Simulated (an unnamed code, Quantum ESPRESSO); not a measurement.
# 1T-SbSBr, 1 layer: response to a perpendicular field, part 6 of 6

Aim: how 1T-SbSBr, 1 layer screens a field along its normal, and what the field does to its bands.

Quantum ESPRESSO 7.5; plane-wave DFT, PBE, GBRV ultrasoft pseudopotentials; geometry and cross-check by the unnamed code with PAW datasets.

So far. Step 14 (Valence density): The density integrates to 28.000 electrons, as the 28 of the input ask. Step 19 (Cross-check with the unnamed code: field 0.1 V/Å): At 0.1 V/Å the unnamed code's dipole is 0.0471 e Å against 0.0474 from pw.x.

### 22. Ground state, with degauss = 0.05 and conv_thr = 1e-05

How much does a setting matter? One run is repeated with a change.

Level of this step: plane-wave DFT, PBE, GBRV ultrasoft pseudopotentials (Quantum ESPRESSO 7.5).

f1.w0.in reads:

```
&control
  prefix = 'f1.w0'
  outdir = './out'
  pseudo_dir = './pseudo'
  calculation = 'scf'
  tprnfor = .true.
  tefield = .true.
  dipfield = .true.
/
&system
  ibrav = 0
  nat = 3
  ntyp = 3
  ecutwfc = 40
  ecutrho = 200
  occupations = 'smearing'
  smearing = 'fd'
  degauss = 0.05
  edir = 3
  emaxpos = 0.97
  eopreg = 0.04
  eamp = 0.00194469
/
&electrons
  conv_thr = 1e-05
  mixing_beta = 0.4
  electron_maxstep = 120
  mixing_mode = 'plain'
/
ATOMIC_SPECIES
  Br  79.9040  br_pbe_v1.4.uspp.F.UPF
  Sb  121.7600  sb_pbe_v1.4.uspp.F.UPF
  S   32.0600  s_pbe_v1.4.uspp.F.UPF
CELL_PARAMETERS angstrom
  3.99105367204459 0.00000000000000 -0.00000000000000
  -1.99552683602230 3.45635386785778 -0.00000000000000
  -0.00000000000000 -0.00000000000000 19.80175416660000
ATOMIC_POSITIONS crystal
  Br  0.666666666667 0.333333333333 0.414809869848
  Sb  0.000000000000 -0.000000000000 0.512559010396
  S   0.333333333333 0.666666666667 0.582248153257
K_POINTS automatic
  12 12 1 0 0 0
```

Launch:

```bash
$ OMP_NUM_THREADS=1 mpirun -n 4 pw.x -nk 4 -in f1.w0.in > f1.w0.out
```

What it wrote:

```text
[banner, memory and clock lines left out]
Program PWSCF v.7.5 starts
[citation notice left out]

[...]
bravais-lattice index     =            0
     lattice parameter (alat)  =       7.5420  a.u.
     unit-cell volume          =    1843.3425 (a.u.)^3
     number of atoms/cell      =            3
     number of atomic types    =            3
     number of electrons       =        28.00
     number of Kohn-Sham states=           18
     kinetic-energy cutoff     =      40.0000  Ry
     charge density cutoff     =     200.0000  Ry
     scf convergence threshold =      1.0E-05
     mixing beta               =       0.4000
     number of iterations used =            8  plain     mixing
     Exchange-correlation=  SLA  PW   PBX  PBC
                           (   1   4   3   4   0   0   0)

[...]
PseudoPot. # 1 for Br read from file:
     ./pseudo/br_pbe_v1.4.uspp.F.UPF
     Pseudo is Ultrasoft + core correction, Zval =  7.0
     Generated by new atomic code, or converted to UPF format
     Using radial grid of  879 points,  6 beta functions with:
                l(1) =   0
                l(2) =   0
                l(3) =   1
                l(4) =   1
                l(5) =   2
                l(6) =   2
     Q(r) pseudized with  8 coefficients,  rinner =    1.100   1.100   1.100
                                                       1.100   1.100

     PseudoPot. # 2 for Sb read from file:
     ./pseudo/sb_pbe_v1.4.uspp.F.UPF
     Pseudo is Ultrasoft + core correction, Zval = 15.0
     Generated by new atomic code, or converted to UPF format
     Using radial grid of  891 points,  6 beta functions with:
                l(1) =   0
                l(2) =   0
                l(3) =   1
                l(4) =   1
                l(5) =   2
                l(6) =   2
     Q(r) pseudized with  8 coefficients,  rinner =    1.350   1.350   1.350
                                                       1.350   1.350

     PseudoPot. # 3 for S  read from file:
     ./pseudo/s_pbe_v1.4.uspp.F.UPF
     Pseudo is Ultrasoft + core correction, Zval =  6.0
     Generated by new atomic code, or converted to UPF format
     Using radial grid of  907 points,  6 beta functions with:
                l(1) =   0
                l(2) =   0
                l(3) =   1
                l(4) =   1
                l(5) =   2
                l(6) =   2
     Q(r) pseudized with  8 coefficients,  rinner =    1.300   1.300   1.300
                                                       1.300   1.300

     atomic species   valence    mass     pseudopotential
     Br                7.00    79.90400     Br( 1.00)
     Sb               15.00   121.76000     Sb( 1.00)
     S                 6.00    32.06000     S ( 1.00)

     No symmetry found

[...]
number of k points=    74  Fermi-Dirac smearing, width (Ry)=  0.0500
[...]
Dense  grid:    87829 G-vectors     FFT dimensions: (  36,  36, 180)

     Smooth grid:    62983 G-vectors     FFT dimensions: (  32,  32, 160)

     Initial potential from superposition of free atoms

     starting charge      26.9999, renormalised to      28.0000

     negative rho (up, down):  3.690E-04 0.000E+00

     Adding external electric field

     Computed dipole along edir(3) :
        Dipole                0.3689 Ry au,          0.9375 Debye
        Dipole field          0.0025 Ry au,

        E field amplitude [Ha a.u.]:  1.9447E-03
        Potential amp.       -0.0409 Ry
        Total length         35.9231 bohr

     Starting wfcs are   17 randomized atomic wfcs +    1 random wfcs

     Self-consistent Calculation

     iteration #  1     ecut=    40.00 Ry     beta= 0.40
     Davidson diagonalization with overlap
     ethr =  1.00E-02,  avg # of iterations =  6.1

     negative rho (up, down):  1.128E-04 0.000E+00

     Adding external electric field

     Computed dipole along edir(3) :
        Dipole               -0.8281 Ry au,         -2.1047 Debye
        Dipole field         -0.0056 Ry au,

        E field amplitude [Ha a.u.]:  1.9447E-03
        Potential amp.        0.5453 Ry
        Total length         35.9231 bohr

     total energy              =    -255.80676252 Ry
     estimated scf accuracy    <       0.68756912 Ry

     iteration #  2     ecut=    40.00 Ry     beta= 0.40
[...]
negative rho (up, down):  8.848E-05 0.000E+00

[...]
Dipole                0.3227 Ry au,          0.8203 Debye
[...]
E field amplitude [Ha a.u.]:  1.9447E-03
[...]
total energy              =    -255.66089893 Ry
     estimated scf accuracy    <       3.11453916 Ry

     iteration #  3     ecut=    40.00 Ry     beta= 0.40
[...]
negative rho (up, down):  5.231E-05 0.000E+00

[...]
Dipole                0.0897 Ry au,          0.2280 Debye
[...]
E field amplitude [Ha a.u.]:  1.9447E-03
[...]
total energy              =    -256.00178100 Ry
     estimated scf accuracy    <       0.16501435 Ry

     iteration #  4     ecut=    40.00 Ry     beta= 0.40
[...]
negative rho (up, down):  6.941E-05 0.000E+00

[...]
Dipole                0.1065 Ry au,          0.2707 Debye
[...]
E field amplitude [Ha a.u.]:  1.9447E-03
[...]
total energy              =    -256.01883500 Ry
     estimated scf accuracy    <       0.01460637 Ry

     iteration #  5     ecut=    40.00 Ry     beta= 0.40
[...]
negative rho (up, down):  8.823E-05 0.000E+00

[...]
Dipole                0.0893 Ry au,          0.2269 Debye
[...]
E field amplitude [Ha a.u.]:  1.9447E-03
[...]
total energy              =    -256.02025525 Ry
     estimated scf accuracy    <       0.00122369 Ry

     iteration #  6     ecut=    40.00 Ry     beta= 0.40
[...]
negative rho (up, down):  1.111E-04 0.000E+00

[...]
Dipole                0.0814 Ry au,          0.2070 Debye
[...]
E field amplitude [Ha a.u.]:  1.9447E-03
[...]
total energy              =    -256.02042631 Ry
     estimated scf accuracy    <       0.00037467 Ry

     iteration #  7     ecut=    40.00 Ry     beta= 0.40
[...]
negative rho (up, down):  1.260E-04 0.000E+00

[...]
Dipole                0.0835 Ry au,          0.2121 Debye
[...]
E field amplitude [Ha a.u.]:  1.9447E-03
[...]
total energy              =    -256.02045612 Ry
     estimated scf accuracy    <       0.00001603 Ry

     iteration #  8     ecut=    40.00 Ry     beta= 0.40
[...]
negative rho (up, down):  1.437E-04 0.000E+00

[...]
Dipole                0.0809 Ry au,          0.2056 Debye
[...]
E field amplitude [Ha a.u.]:  1.9447E-03
[...]
End of self-consistent calculation

          k = 0.0000 0.0000 0.0000 (  7941 PWs)   bands (ev):

   -31.4407 -31.4407 -31.4292 -31.4246 -31.4246 -17.2019 -15.4895  -9.9071
    -4.6994  -4.3864  -4.3864  -4.0041  -4.0041  -3.1211  -1.1852   0.0048
     0.0048   2.7647

          k = 0.0000 0.0962 0.0000 (  7911 PWs)   bands (ev):

   -31.4408 -31.4399 -31.4288 -31.4251 -31.4247 -17.1722 -15.4439  -9.9504
    -5.0015  -4.5369  -4.5139  -4.2010  -3.9710  -2.8697  -0.9287  -0.0248
     0.1167   2.8602

[...]
the Fermi energy is    -1.6021 ev

!    total energy              =    -256.02046050 Ry
     estimated scf accuracy    <       0.00000169 Ry
     smearing contrib. (-TS)   =      -0.12154273 Ry
     internal energy E=F+TS    =    -255.89891778 Ry

     The total energy is F=E-TS. E is the sum of the following terms:
     one-electron contribution =    -850.09276063 Ry
     hartree contribution      =     429.62038704 Ry
     xc contribution           =     -78.49598571 Ry
     ewald contribution        =     243.06971151 Ry
     electric field correction =      -0.00027000 Ry

     convergence has been achieved in   8 iterations

     negative rho (up, down):  1.437E-04 0.000E+00

     Forces acting on atoms (cartesian axes, Ry/au):

     atom    1 type  1   force =    -0.00000010   -0.00000058   -0.00950391
     atom    2 type  2   force =     0.00000275    0.00000085    0.00981738
     atom    3 type  3   force =    -0.00000265   -0.00000027   -0.00031347

     Total force =     0.013668     Total SCF correction =     0.004202
     SCF correction compared to forces is large: reduce conv_thr to get better values

[...]
```

The changed values were drawn from a wide range, not chosen for quality; the comparison shows what they did here together.

Beside the run it was changed from:

```
                     quantity   this run  unchanged run  difference
dipole along the normal (e·Å)    0.04280        0.04739     -0.0046
             free energy (eV)  -3483.336      -3482.827       -0.51
               SCF iterations          8              9
```

The free energy moves by -1.7e+02 meV an atom.

This run starts from superposed atoms, the unchanged one from a saved density, so their iteration counts don't compare.

The free energy holds the smearing's entropy term, so it moves with degauss by construction.

The physical values in this table move by up to 9.7 %.

### 23. By hand

α = Δp/E = (0.04739 − (0.00885)) e Å / 0.1 V/Å = 0.3854 e Å²/V; times e/(4πε₀) = 14.40 V Å this is 5.549 Å³. With A = 13.794 Å², 4πα/A = 5.055 Å.

### 24. What came out

| Quantity | Value |
| --- | --- |
| polarisability along the normal, a cell | 5.55 Å³ |
| sheet polarisability 4πα/A | 5.06 Å |
| dipole without a field | 0.0088 e·Å |
| Kohn-Sham ionisation potential, upper face | 6.15 eV |
| gap along the path at 0 V/Å | 1.37 eV |
| gap along the path at 0.2 V/Å | 1.36 eV |
| gap along the path at 0.3 V/Å | 1.35 eV |

**Reading.** The sheet answers a field with a polarisability of 5.55 Å³ a cell, or 4πα/A = 5.06 Å (PBE, GBRV ultrasoft). In pw.x the dipole follows the field linearly over the range tried. A perfect conductor 5.06 Å thick would screen alike; the outer atoms lie 3.32 Å apart. At 0.1 V/Å the sheet takes 0.506 eV off the potential drop. At 0.2 V/Å the gap along the path goes from 1.37 to 1.36 eV. Quantum ESPRESSO and the unnamed code give 5.549 and 5.547 Å³ for the polarisability (pw.x from 0 and 0.1 V/Å, the unnamed code from ±0.1 V/Å), which agree. The ions stay at their zero-field places, so this is the electrons' response alone. Semilocal gaps are too small, and in strong fields empty levels can belong to the vacuum. Spin-orbit coupling is left out; depending on the atoms that carry the levels of interest, it can split and shift them by tens to hundreds of meV.

[Logs are printed without paths, hosts, clocks, repeated set-up lines and the standing remarks that a program may print on its own settings, such as how far it seeks lower states.]

[Hosts, paths, dates, database ids (printed as entryN), source tags and the programs' standing remarks are cut or masked in the printed files.]

[Maps of the electrostatic potential energy from the unnamed code leave out the sawtooth potential of an applied field or a dipole correction, so their vacuum need not be flat; planar profiles and work functions include it.]
